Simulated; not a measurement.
# Y on Pd(111): change of the work function, part 4 of 4

How does one ordered layer of Y (fcc site) change the work function of Pd(111), and what dipole does each adsorbate carry?

Plane-wave DFT, PBE, built-in PAW (the session's first sound run).

So far, work function, upper face (eV): step 2 (the clean slab) 5.27; step 3 (adsorbate added) 2.34; step 5 (the slab at 0.25 ML, atoms frozen) 2.34; step 6 (the substrate of the 0.25 ML cell alone) 5.28; step 7 (the adsorbate layer of the 0.25 ML cell alone) 3.18.

### Step 9. Varying the input: hamiltonian.hubbard

This step: plane-wave DFT, PBE, built-in PAW, but for the change named below.

System of this step: YPd16 (Y/Pd(111)). The cell holds 17 atoms: 16 Pd and 1 Y. Cell: a = 5.501 Å, b = 5.501 Å, c = 27.911 Å, α = 90.0°, β = 90.0°, γ = 60.0°. Vacuum lies along c.

A run with a changed input: it repeats the earlier run at 0.25 ML with hamiltonian.hubbard to sites: [species: Y, l: d, u_eff: 3.0], double_counting: amf; its output block differs too.

The input, input.yaml:

```yaml
crystal:
  lattice:
    - [5.5012907577, 0.0, 0.0]
    - [2.7506453788, 4.7642575497, 0.0]
    - [0.0, 0.0, 27.9114458121]
  atoms:
    - { symbol: Pd, position: [0.0, 0.0, 0.3224483626] }
    - { symbol: Pd, position: [0.1666666667, 0.1666666667, 0.4029132931] }
    - { symbol: Pd, position: [0.3333333333, 0.3333333333, 0.4851015181] }
    - { symbol: Pd, position: [0.0, 0.0, 0.5676388236] }
    - { symbol: Pd, position: [0.0, 0.5, 0.3224483626] }
    - { symbol: Pd, position: [0.1666666667, 0.6666666667, 0.4029132931] }
    - { symbol: Pd, position: [0.3333333333, 0.8333333333, 0.4851015181] }
    - { symbol: Pd, position: [0.0, 0.5, 0.5676388236] }
    - { symbol: Pd, position: [0.5, 0.0, 0.3224483626] }
    - { symbol: Pd, position: [0.6666666667, 0.1666666667, 0.4029132931] }
    - { symbol: Pd, position: [0.8333333333, 0.3333333333, 0.4851015181] }
    - { symbol: Pd, position: [0.5, 0.0, 0.5676388236] }
    - { symbol: Pd, position: [0.5, 0.5, 0.3224483626] }
    - { symbol: Pd, position: [0.6666666667, 0.6666666667, 0.4029132931] }
    - { symbol: Pd, position: [0.8333333333, 0.8333333333, 0.4851015181] }
    - { symbol: Pd, position: [0.5, 0.5, 0.5676388236] }
    - { symbol: "Y", position: [0.1666666667, 0.1666666667, 0.6775516374] }
kpoints:
  mp_grid: { grid: [6, 6, 1] }
hamiltonian:
  xc: pbe
  hubbard: { sites: [{ species: "Y", l: d, u_eff: 3.0 }], double_counting: amf }
scf:
  occupations: { method: fermi_dirac, width: 0.1 }
  convergence: { dr2_threshold: 1.0e-08 }
efield:
  axis: 3
  dipole_correction: true
  ramp_position: 0.97
  ramp_width: 0.06
relax:
  f_tol: 0.02
  max_steps: 60
  constraints: [{ sites: [0, 1, 4, 5, 8, 9, 12, 13] }]
output:
  bader: true
  dos: { projected: true, e_range: [-8, 4] }
  write_potential: true
  write_density: true
  volumetric_format: npy
```

Command:

```console
$ dft run input.yaml --threads 4 --pin off --max-ram 6144MiB --backend cpu --events-out ev --progress --plain --runs-dir out
```

Numbers of over 12 decimals in the logs are rounded to 6 here.

The program printed:

```text
Pd: projections on atomic orbitals take those of the free atom [Ar 3d10] 4s2 4p6 4d10, of charge +0.00 (hamiltonian.pseudopotentials.projection_atoms); the dataset's partial waves leave at most 1.0e-5 of an orbital's norm unspanned inside its sphere
Y: projections on atomic orbitals take those of the free atom [Ar 3d10] 4s2 4p6 4d1 5s2, of charge +0.00 (hamiltonian.pseudopotentials.projection_atoms); the dataset's partial waves leave at most 3.7e-6 of an orbital's norm unspanned inside its sphere
[...]
Crystal: 17 atoms, lattice volume = 731.547 Å³
Basis set: ecut = 420 eV, 14283 PW (Γ), exchange–correlation on 80×80×384 points (8 copies of the dense FFT grid, shifted against one another)
Bands: 180, of which v1, the nominal top of the filled ones, is band 150 counted from 1 (149 counted from 0)
Symmetry: 6 space group operations
[...]
k-points: 7 of 36 (time reversal used)
[...]
SCF iter   1: F=—  HF=-115426.162032 eV  |F-HF|=—  |Δ(HF+E_count)|=         —  Δρ=1.04e-1  dr2=1.94e2  ethr=3.10e-3  p=0.000 e·Å  D=4.78e-7 V/Å  ΔV_dip=-0.00 eV  dr2_dipole=3.17e1  V_vac-E_F(+/−)=2.68/2.68 eV  ⟨swp⟩=6.6  Hψ=4722  notcnv=0  defer=14
[...]
SCF iter  18: F=-115409.570133 eV  HF=-115409.570133 eV  |F-HF|=1.15e-8  |Δ(HF+E_count)|=   5.52e-8  Δρ=6.09e-7  dr2=4.51e-9  ethr=3.34e-12  p=0.279 e·Å  D=6.90e-2 V/Å  ΔV_dip=-1.93 eV  dr2_dipole=5.09e-10  V_vac-E_F(+/−)=3.31/5.24 eV  ⟨swp⟩=15.0  Hψ=8453  notcnv=0
SCF 1 converged in 18 iterations: F = -115409.570133 eV  dr2 = 4.51e-9
[...]
relax step   1: F+E_penalty+E_count = -115409.57013262 eV  Δ(F+E_penalty+E_count) = +0.000e0 eV  max|allowed force component| = 2.797e0 eV/Å  Δτ_max = 0.0000 Å  (18 SCF iters, accepted)
[...]
SCF iter  14: F=-115410.291862 eV  HF=-115410.291862 eV  |F-HF|=1.54e-8  |Δ(HF+E_count)|=   3.51e-8  Δρ=4.94e-7  dr2=3.18e-9  ethr=3.34e-12  p=0.296 e·Å  D=7.31e-2 V/Å  ΔV_dip=-2.04 eV  dr2_dipole=4.03e-10  V_vac-E_F(+/−)=3.19/5.23 eV  ⟨swp⟩=14.0  Hψ=8080  notcnv=0
SCF 2 converged in 14 iterations: F = -115410.291862 eV  dr2 = 3.18e-9
relax step   2: F+E_penalty+E_count = -115410.29186241 eV  Δ(F+E_penalty+E_count) = -7.217e-1 eV  max|allowed force component| = 3.106e0 eV/Å  Δτ_max = 0.1996 Å  (14 SCF iters, accepted)
SCF iter   1: F=—  HF=-115411.049797 eV  |F-HF|=—  |Δ(HF+E_count)|=         —  Δρ=4.04e-3  dr2=1.55e-1  ethr=5.00e-4  p=0.296 e·Å  D=7.31e-2 V/Å  ΔV_dip=-2.04 eV  dr2_dipole=6.18e-4  V_vac-E_F(+/−)=3.20/5.24 eV  ⟨swp⟩=5.1  Hψ=3675  notcnv=0  defer=71
[...]
SCF iter  13: F=-115411.035225 eV  HF=-115411.035225 eV  |F-HF|=2.24e-8  |Δ(HF+E_count)|=   5.00e-8  Δρ=7.85e-7  dr2=7.24e-9  ethr=3.34e-12  p=0.323 e·Å  D=7.98e-2 V/Å  ΔV_dip=-2.23 eV  dr2_dipole=8.12e-16  V_vac-E_F(+/−)=3.00/5.23 eV  ⟨swp⟩=13.7  Hψ=8435  notcnv=0
SCF 3 converged in 13 iterations: F = -115411.035225 eV  dr2 = 7.24e-9
relax step   3: F+E_penalty+E_count = -115411.03522481 eV  Δ(F+E_penalty+E_count) = -7.434e-1 eV  max|allowed force component| = 3.113e0 eV/Å  Δτ_max = 0.1948 Å  (13 SCF iters, accepted)
[...]
relax step   4: F+E_penalty+E_count = -115411.67360642 eV  Δ(F+E_penalty+E_count) = -6.384e-1 eV  max|allowed force component| = 2.567e0 eV/Å  Δτ_max = 0.1919 Å  (13 SCF iters, accepted)
[...]
relax step   5: F+E_penalty+E_count = -115412.10105658 eV  Δ(F+E_penalty+E_count) = -4.275e-1 eV  max|allowed force component| = 1.202e0 eV/Å  Δτ_max = 0.1965 Å  (13 SCF iters, accepted)
[...]
relax step   6: F+E_penalty+E_count = -115412.23937562 eV  Δ(F+E_penalty+E_count) = -1.383e-1 eV  max|allowed force component| = 8.158e-1 eV/Å  Δτ_max = 0.1313 Å  (13 SCF iters, accepted)
[...]
relax step   7: F+E_penalty+E_count = -115412.29613038 eV  Δ(F+E_penalty+E_count) = -5.675e-2 eV  max|allowed force component| = 1.581e-1 eV/Å  Δτ_max = 0.1200 Å  (13 SCF iters, accepted)
SCF iter   1: F=—  HF=-115412.296652 eV  |F-HF|=—  |Δ(HF+E_count)|=         —  Δρ=3.79e-4  dr2=5.26e-3  ethr=5.31e-6  p=0.415 e·Å  D=1.03e-1 V/Å  ΔV_dip=-2.87 eV  dr2_dipole=1.54e-3  V_vac-E_F(+/−)=2.36/5.23 eV  ⟨swp⟩=2.9  Hψ=2441  notcnv=0  defer=57
[...]
SCF iter  10: F=-115412.297452 eV  HF=-115412.297452 eV  |F-HF|=2.35e-8  |Δ(HF+E_count)|=   4.49e-8  Δρ=8.17e-7  dr2=3.59e-9  ethr=3.34e-12  p=0.416 e·Å  D=1.03e-1 V/Å  ΔV_dip=-2.87 eV  dr2_dipole=1.15e-11  V_vac-E_F(+/−)=2.35/5.23 eV  ⟨swp⟩=10.3  Hψ=8257  notcnv=0
SCF 8 converged in 10 iterations: F = -115412.297452 eV  dr2 = 3.59e-9
relax step   8: F+E_penalty+E_count = -115412.29745202 eV  Δ(F+E_penalty+E_count) = -1.322e-3 eV  max|allowed force component| = 1.185e-2 eV/Å  Δτ_max = 0.0125 Å  (10 SCF iters, accepted)
[...]
SCF converged after 10 iterations
Free energy (F): -115412.297452 eV
[...]
Internal energy: -115411.379471 eV  (E = F + TS)
E sigma→0 (E₀):  -115411.838461 eV
Entropy (-TS):   -0.917981 eV (-53.999 meV/atom)
Fermi energy:    4.494170 eV
Dipole field:    D = 0.102964 V/Å  (p = 0.416259 e·Å, saw-weighted, corrected)
Work function:   Φ+ = 2.3538 eV   Φ− = 5.2276 eV
[...]
DFT+U double counting: amf (around mean field; hamiltonian.hubbard.double_counting)
--- Forces (eV/Å), atoms counted from 1 ---
  atom   1  Pd     0.01257294     0.00725899    -0.31103713
  atom   2  Pd    -0.00000000    -0.00000000     0.44606318
  atom   3  Pd    -0.00059480    -0.00034341    -0.00249668
  atom   4  Pd     0.00688154     0.00397306     0.00893351
  atom   5  Pd     0.00000000    -0.01451798    -0.31103713
  atom   6  Pd     0.06159768    -0.03556343     0.26247464
  atom   7  Pd    -0.00000000     0.00068681    -0.00249668
  atom   8  Pd     0.00000000    -0.00794612     0.00893351
  atom   9  Pd    -0.01257294     0.00725899    -0.31103713
  atom  10  Pd    -0.00000000     0.07112687     0.26247464
  atom  11  Pd     0.00059480    -0.00034341    -0.00249668
  atom  12  Pd    -0.00688154     0.00397306     0.00893351
  atom  13  Pd     0.00000000     0.00000000    -0.30196967
  atom  14  Pd    -0.06159768    -0.03556343     0.26247464
  atom  15  Pd     0.00000000     0.00000000     0.00158119
  atom  16  Pd     0.00000000    -0.00000000    -0.00750378
  atom  17  Y      0.00000000    -0.00000000    -0.01184542
  max |Σ_I F_I| component: 5.14e-5 eV/Å
--- Band table (eV; the first three rows and the last of 7) ---
  k-point 0: bands = [... 146 lower, 4.6961, 4.6961, 4.7158, 4.8330, 4.8330, 4.8379, 5.0726, 5.4794, ... 26 higher]
  k-point 1: bands = [... 146 lower, 4.4671, 4.4947, 4.5315, 4.6241, 4.6379, 4.6423, 4.9657, 5.3786, ... 26 higher]
  k-point 2: bands = [... 146 lower, 4.2024, 4.3542, 4.3582, 4.3811, 4.4191, 4.5988, 4.6299, 5.0797, ... 26 higher]
  k-point 6: bands = [... 146 lower, 4.2104, 4.2354, 4.2603, 4.2657, 4.2783, 4.3187, 4.3232, 4.3321, ... 26 higher]
Occupation matrices written to <dir>
--- Relaxed structure (8 steps of the walk, 8 accepted, 0 SCFs on fresh bases) ---
  F+E_penalty+E_count = -115412.29745202 eV   max|allowed force component| = 1.185e-2 eV/Å
  atoms:
[...]
- { symbol: Pd, position: [0.166667, 0.166667, 0.4029132931] }
    - { symbol: Pd, position: [0.334719, 0.334719, 0.486348] }
    - { symbol: Pd, position: [-0.00374046, -0.00374046, 0.568606] }
    - { symbol: Pd, position: [-2.7755575615628914e-17, 0.500000, 0.3224483626] }
    - { symbol: Pd, position: [0.166667, 0.666667, 0.4029132931] }
    - { symbol: Pd, position: [0.334719, 0.830561, 0.486348] }
    - { symbol: Pd, position: [-0.00374046, 0.507481, 0.568606] }
    - { symbol: Pd, position: [0.500000, -1.7959490104895715e-17, 0.3224483626] }
    - { symbol: Pd, position: [0.666667, 0.166667, 0.4029132931] }
    - { symbol: Pd, position: [0.830561, 0.334719, 0.486348] }
    - { symbol: Pd, position: [0.507481, -0.00374046, 0.568606] }
    - { symbol: Pd, position: [0.500000, 0.500000, 0.3224483626] }
    - { symbol: Pd, position: [0.666667, 0.666667, 0.4029132931] }
    - { symbol: Pd, position: [0.833333, 0.833333, 0.483969] }
    - { symbol: Pd, position: [0.500000, 0.500000, 0.578985] }
    - { symbol: Y, position: [0.166667, 0.166667, 0.640053] }
--- Bader charges: 17 sites ---
  site symbol  charge [e]  shift [e]
     0     Pd     -0.0276     0.0000
     1     Pd      0.0334     0.0000
     2     Pd     -0.0035     0.0000
     3     Pd     -0.3253     0.0000
     4     Pd     -0.0275     0.0000
     5     Pd      0.0292     0.0000
     6     Pd     -0.0035     0.0000
     7     Pd     -0.3253     0.0000
     8     Pd     -0.0275     0.0000
     9     Pd      0.0292     0.0000
    10     Pd     -0.0035     0.0000
    11     Pd     -0.3253     0.0000
    12     Pd     -0.0263     0.0000
    13     Pd      0.0292     0.0000
    14     Pd     -0.0310     0.0000
    15     Pd     -0.2920     0.0000
    16      Y      1.2973     0.0001
  estimated error of the sums over rays = 3.8e-4 e
```

It took 4.1 min on 4 threads of Arm Neoverse V2, shared host; peak memory 3.2 GiB.

Relaxation path:

| step | energy less that of the first step (eV) | largest force component (eV/Å) |
| --- | --- | --- |
| 1 | 0.0000 | 2.7974 |
| 2 | -0.7217 | 3.1065 |
| 3 | -1.4651 | 3.1128 |
| 4 | -2.1035 | 2.5674 |
| 5 | -2.5309 | 1.2024 |
| 6 | -2.6692 | 0.8158 |
| 7 | -2.7260 | 0.1581 |
| 8 | -2.7273 | 0.0118 |

The run keeps the 6 symmetry operations that it works with, so distortions that break them were not tested.

The atoms that moved most (Å):

| atom | dx | dy | dz | length |
| --- | --- | --- | --- | --- |
| Y17 | 0.000 | 0.000 | -1.047 | 1.047 |
| Pd16 | 0.000 | 0.000 | 0.317 | 0.317 |
| Pd4 | -0.031 | -0.018 | 0.027 | 0.045 |
| Pd12 | 0.031 | -0.018 | 0.027 | 0.045 |
| Pd8 | 0.000 | 0.036 | 0.027 | 0.045 |
| Pd11 | -0.011 | 0.007 | 0.035 | 0.037 |
| Pd3 | 0.011 | 0.007 | 0.035 | 0.037 |
| Pd7 | 0.000 | -0.013 | 0.035 | 0.037 |

Final coordinates:

```xyz
17
Lattice="5.5013 0.0000 0.0000 2.7506 4.7643 0.0000 0.0000 0.0000 27.9114" Properties=species:S:1:pos:R:3
Pd    0.0000    0.0000    9.0000
Pd    1.3753    0.7940   11.2459
Pd    2.7621    1.5947   13.5747
Pd   -0.0309   -0.0178   15.8706
Pd    1.3753    2.3821    9.0000
Pd    2.7506    3.1762   11.2459
Pd    4.1260    3.9570   13.5747
Pd    1.3753    2.4178   15.8706
Pd    2.7506    0.0000    9.0000
Pd    4.1260    0.7940   11.2459
Pd    5.4899    1.5947   13.5747
Pd    2.7815   -0.0178   15.8706
Pd    4.1260    2.3821    9.0000
Pd    5.5013    3.1762   11.2459
Pd    6.8766    3.9702   13.5083
Pd    4.1260    2.3821   16.1603
Y     1.3753    0.7940   17.8648
```

This step gave:

- energy at zero smearing: -115411.8385 eV
- work function, upper face: 2.354 eV
- work function, lower face: 5.228 eV
- dipole along the normal: 0.4163 e·Å
- step between the vacuum levels: -2.874 eV

The density of states has structure finer than the step of the table below, so its rows give means over 0.25 eV, whole bins alone (the curve runs from -8 to 1.98 eV). Peaks (eV: height): -3.310: 51.1, -2.620: 64.4, -2.320: 59.1, -2.200: 62.8, -1.680: 47.7, -1.020: 49.4, -0.240: 63.9.

Density of states against energy, zero at the Fermi level; means over each step:

```csv
energy (eV),density of states (states/eV a cell)
-6.75,0
-6.50,0.521
-6.25,0.956
-6.00,1.07
-5.75,1.19
-5.50,2.29
-5.25,3.34
-5.00,6.97
-4.75,19.7
-4.50,30.1
-4.25,37.0
-4.00,29.2
-3.75,28.7
-3.50,21.9
-3.25,27.6
-3.00,31.3
-2.75,38.8
-2.50,37.8
-2.25,45.9
-2.00,31.4
-1.75,30.7
-1.50,31.0
-1.25,33.0
-1.00,39.9
-0.75,31.4
-0.50,29.6
-0.25,41.9
0.00,28.3
0.25,9.60
0.50,5.05
0.75,7.30
1.00,9.18
1.25,7.71
1.50,8.18
1.75,8.47
```

Projected DOS per atom over height of the atomic layer and energy from the Fermi level. Layers: Pd4 Pd4 Pd4 Pd4 Y from below.

Ten even steps from '_' (0.00 states/eV) to '@' (4.36 states/eV), each cell a mean:
```
________@@
________++
________--
________..
++++==::..
======--..
++--====..
==--====..
++----==..
**++++++..
==++==++::
::--====..
------==__
--++====__
..====::..
__________
__________
__________
__________
__________
__________
__________
```
Columns: height of the atomic layer (Å) from 9 to 17.9 (not evenly spaced); rows upwards: energy from the Fermi level (eV) from -7.96 to 1.95.

| quantity | this run | earlier run | difference |
| --- | --- | --- | --- |
| work function, upper face (eV) | 2.354 | 2.341 | 0.012 |
| work function, lower face (eV) | 5.228 | 5.228 | -2.0e-5 |
| dipole along the normal (e·Å) | 0.4163 | 0.4181 | -0.0018 |

What moves beyond 0.01 in its unit (for the dipole 0.5 % and 5e-5 e·Å): work function, upper face (+0.0125 eV).

### Step 10. A changed input: efield.amplitude = -0.3

This step: plane-wave DFT, PBE, built-in PAW.

System of this step: Pd(111). The cell holds 4 atoms: 4 Pd. Cell: a = 2.751 Å, b = 2.751 Å, c = 24.738 Å, α = 90.0°, β = 90.0°, γ = 60.0°. Vacuum lies along c.

Another changed input: it repeats the earlier run at 0 ML with efield.amplitude to -0.3.

The input, input.yaml:

```yaml
crystal:
  lattice:
    - [2.7506453788, 0.0, 0.0]
    - [1.3753226894, 2.3821287749, 0.0]
    - [0.0, 0.0, 24.7376776414]
  atoms:
    - { symbol: Pd, position: [0.0, 0.0, 0.3638174986] }
    - { symbol: Pd, position: [0.3333333333, 0.3333333333, 0.4546058329] }
    - { symbol: Pd, position: [0.6666666667, 0.6666666667, 0.5453941671] }
    - { symbol: Pd, position: [0.0, 0.0, 0.6361825014] }
kpoints:
  mp_grid: { grid: [12, 12, 1] }
hamiltonian:
  xc: pbe
scf:
  occupations: { method: fermi_dirac, width: 0.1 }
  convergence: { dr2_threshold: 1.0e-08 }
efield:
  axis: 3
  dipole_correction: true
  ramp_position: 0.97
  ramp_width: 0.06
  amplitude: -0.3
relax:
  f_tol: 0.02
  max_steps: 60
  constraints: [{ sites: [0, 1] }]
output:
  write_potential: true
  write_density: true
  volumetric_format: npy
```

The program printed:

```text
[...]
Crystal: 4 atoms, lattice volume = 162.091 Å³
Basis set: ecut = 420 eV, 3173 PW (Γ), exchange–correlation on 40×40×360 points (8 copies of the dense FFT grid, shifted against one another)
Bands: 44, of which v1, the nominal top of the filled ones, is band 36 counted from 1 (35 counted from 0)
Symmetry: 6 space group operations
k-points: 19 of 144 (time reversal used)
[...]
SCF iter   1: F=—  HF=-27894.281540 eV  |F-HF|=—  |Δ(HF+E_count)|=         —  Δρ=9.73e-2  dr2=1.89e1  ethr=3.10e-3  p=-0.103 e·Å  D=-1.15e-1 V/Å  ΔV_dip=2.84 eV  dr2_dipole=2.41e-2  V_vac-E_F(+/−)=0.55/4.52 eV  ⟨swp⟩=8.2  Hψ=3572  notcnv=0  defer=3
[...]
SCF iter  13: F=-27890.439262 eV  HF=-27890.439262 eV  |F-HF|=6.79e-9  |Δ(HF+E_count)|=  2.91e-10  Δρ=1.12e-6  dr2=3.90e-9  ethr=1.39e-11  p=-0.107 e·Å  D=-1.19e-1 V/Å  ΔV_dip=2.95 eV  dr2_dipole=1.22e-11  V_vac-E_F(+/−)=3.24/7.09 eV  ⟨swp⟩=9.1  Hψ=5411  notcnv=0
SCF 1 converged in 13 iterations: F = -27890.439262 eV  dr2 = 3.90e-9
[...]
relax step   1: F+E_penalty+E_count = -27890.43926215 eV  Δ(F+E_penalty+E_count) = +0.000e0 eV  max|allowed force component| = 3.215e-1 eV/Å  Δτ_max = 0.0000 Å  (13 SCF iters, accepted)
[...]
SCF iter  11: F=-27890.452482 eV  HF=-27890.452482 eV  |F-HF|=3.01e-9  |Δ(HF+E_count)|=   2.02e-8  Δρ=8.55e-7  dr2=4.63e-9  ethr=1.39e-11  p=-0.109 e·Å  D=-1.22e-1 V/Å  ΔV_dip=3.02 eV  dr2_dipole=2.58e-12  V_vac-E_F(+/−)=3.32/7.10 eV  ⟨swp⟩=9.4  Hψ=5575  notcnv=0
SCF 2 converged in 11 iterations: F = -27890.452482 eV  dr2 = 4.63e-9
relax step   2: F+E_penalty+E_count = -27890.45248240 eV  Δ(F+E_penalty+E_count) = -1.322e-2 eV  max|allowed force component| = 1.199e-1 eV/Å  Δτ_max = 0.1508 Å  (11 SCF iters, accepted)
SCF iter   1: F=—  HF=-27890.458333 eV  |F-HF|=—  |Δ(HF+E_count)|=         —  Δρ=3.47e-3  dr2=5.39e-2  ethr=1.86e-4  p=-0.109 e·Å  D=-1.22e-1 V/Å  ΔV_dip=3.02 eV  dr2_dipole=1.30e-2  V_vac-E_F(+/−)=3.31/7.09 eV  ⟨swp⟩=4.1  Hψ=1889  notcnv=0  defer=24
[...]
SCF iter  10: F=-27890.454525 eV  HF=-27890.454525 eV  |F-HF|=4.39e-9  |Δ(HF+E_count)|=   4.55e-8  Δρ=9.19e-7  dr2=3.25e-9  ethr=1.39e-11  p=-0.109 e·Å  D=-1.21e-1 V/Å  ΔV_dip=3.00 eV  dr2_dipole=2.69e-12  V_vac-E_F(+/−)=3.29/7.10 eV  ⟨swp⟩=9.5  Hψ=5547  notcnv=0
SCF 3 converged in 10 iterations: F = -27890.454525 eV  dr2 = 3.25e-9
relax step   3: F+E_penalty+E_count = -27890.45452454 eV  Δ(F+E_penalty+E_count) = -2.042e-3 eV  max|allowed force component| = 1.023e-2 eV/Å  Δτ_max = 0.0435 Å  (10 SCF iters, accepted)
[...]
SCF converged after 10 iterations
Free energy (F): -27890.454525 eV
[...]
Internal energy: -27890.177146 eV  (E = F + TS)
E sigma→0 (E₀):  -27890.315835 eV
Entropy (-TS):   -0.277379 eV (-69.345 meV/atom)
Fermi energy:    3.851288 eV
Dipole field:    D = -0.121324 V/Å  (p = -0.108679 e·Å, saw-weighted, corrected)
Work function:   not extracted (applied field tilts the vacuum); planar V_es + V_field profile in the machine report
[...]
--- Forces (eV/Å), atoms counted from 1 ---
  atom   1  Pd     0.00000000    -0.00000000    -0.31124704
  atom   2  Pd     0.00000000    -0.00000000     0.30768276
  atom   3  Pd    -0.00000000     0.00000000    -0.00665409
  atom   4  Pd    -0.00000000     0.00000000     0.01023324
  max |Σ_I F_I| component: 1.49e-5 eV/Å
--- Band table (eV; the first three rows and the last of 19) ---
  k-point 0: bands = [... 32 lower, 2.6854, 2.9347, 2.9347, 3.4540, 3.4540, 3.7569, 3.7569, 4.2594, ... 4 higher]
  k-point 1: bands = [... 32 lower, 2.6058, 2.9377, 2.9462, 3.1071, 3.4503, 3.5133, 3.7644, 4.8568, ... 4 higher]
  k-point 2: bands = [... 32 lower, 2.4972, 2.5157, 2.8962, 2.9185, 3.4354, 3.7807, 3.9962, 5.8037, ... 4 higher]
  k-point 18: bands = [... 32 lower, 3.3292, 3.5633, 3.5961, 3.6083, 10.1740, 10.3625, 10.3651, 11.0745, ... 4 higher]
--- Relaxed structure (3 steps of the walk, 3 accepted, 0 SCFs on fresh bases) ---
  F+E_penalty+E_count = -27890.45452454 eV   max|allowed force component| = 1.023e-2 eV/Å
  atoms:
    - { symbol: Pd, position: [0.0, 0.0, 0.3638174986] }
    - { symbol: Pd, position: [0.333333, 0.333333, 0.454606] }
    - { symbol: Pd, position: [0.666667, 0.666667, 0.547351] }
    - { symbol: Pd, position: [0, 0, 0.640521] }
```

Wall time 9.6 s (4 threads); peak memory 0.46 GiB; 37 s of CPU time.

Step by step:

```csv
step,energy less that of the first step (eV),largest force component (eV/Å)
1,0.0000,0.3215
2,-0.0132,0.1199
3,-0.0153,0.0102
```

The run keeps the 6 symmetry operations that it works with, so distortions that break them were not tested.

The atoms that moved most (Å):

| atom | dx | dy | dz | length |
| --- | --- | --- | --- | --- |
| Pd4 | 0.000 | 0.000 | 0.107 | 0.107 |
| Pd3 | 0.000 | 0.000 | 0.048 | 0.048 |

The relaxed structure:

```xyz
4
Lattice="2.7506 0.0000 0.0000 1.3753 2.3821 0.0000 0.0000 0.0000 24.7377" Properties=species:S:1:pos:R:3
Pd    0.0000    0.0000    9.0000
Pd    1.3753    0.7940   11.2459
Pd    2.7506    1.5881   13.5402
Pd    0.0000    0.0000   15.8450
```

Numbers from this step:

```
energy at zero smearing : -27890.3158 eV
dipole along the normal : -0.1087 e·Å
```

| quantity | this run | earlier run | difference |
| --- | --- | --- | --- |
| dipole along the normal (e·Å) | -0.1087 | -7.03e-4 | -0.11 |

The applied field differs between the two, so the dipoles differ in any case.

### Step 11. Outcome

```json
{
 "work function of the clean face": "5.27 eV",
 "work function at 0.25 ML": "2.34 eV",
 "dipole per adsorbate at 0.25 ML, positive end outwards": "2.02 D",
 "step of the potential from the moved charge at 0.25 ML, upper less lower side, atoms held": "-2.92 eV"
}
```

What this shows: Y lowers the work function of Pd(111) at the lowest coverage, by 2.93 eV: the adsorbate layer has its positive end outwards. One coverage alone was completed, so no trend follows. The slab has 4 layers, at the tabulated experimental lattice constant, one starting site was run, and quantum-size effects of a slab this thin can reach one or two tenths of an eV. The main runs have no spin polarisation; a magnetic state could lie lower and would change these results.

[Logs are printed without paths, hosts, clocks, repeated set-up lines and the standing remarks that a program may print on its own settings, such as how far it seeks lower states.]

[Hosts, paths, dates, database ids (printed as entryN), source tags and the programs' standing remarks are cut or masked in the printed files.]

[Maps of the electrostatic potential energy from the program leave out the sawtooth potential of an applied field or a dipole correction, so their vacuum need not be flat; planar profiles and work functions include it.]

[The density of states shown here was stored with 400 of the rows of the run's finer table, so its peaks can read low, often by over a quarter, or be missed, and its means over a window can be off by a tenth or more.]
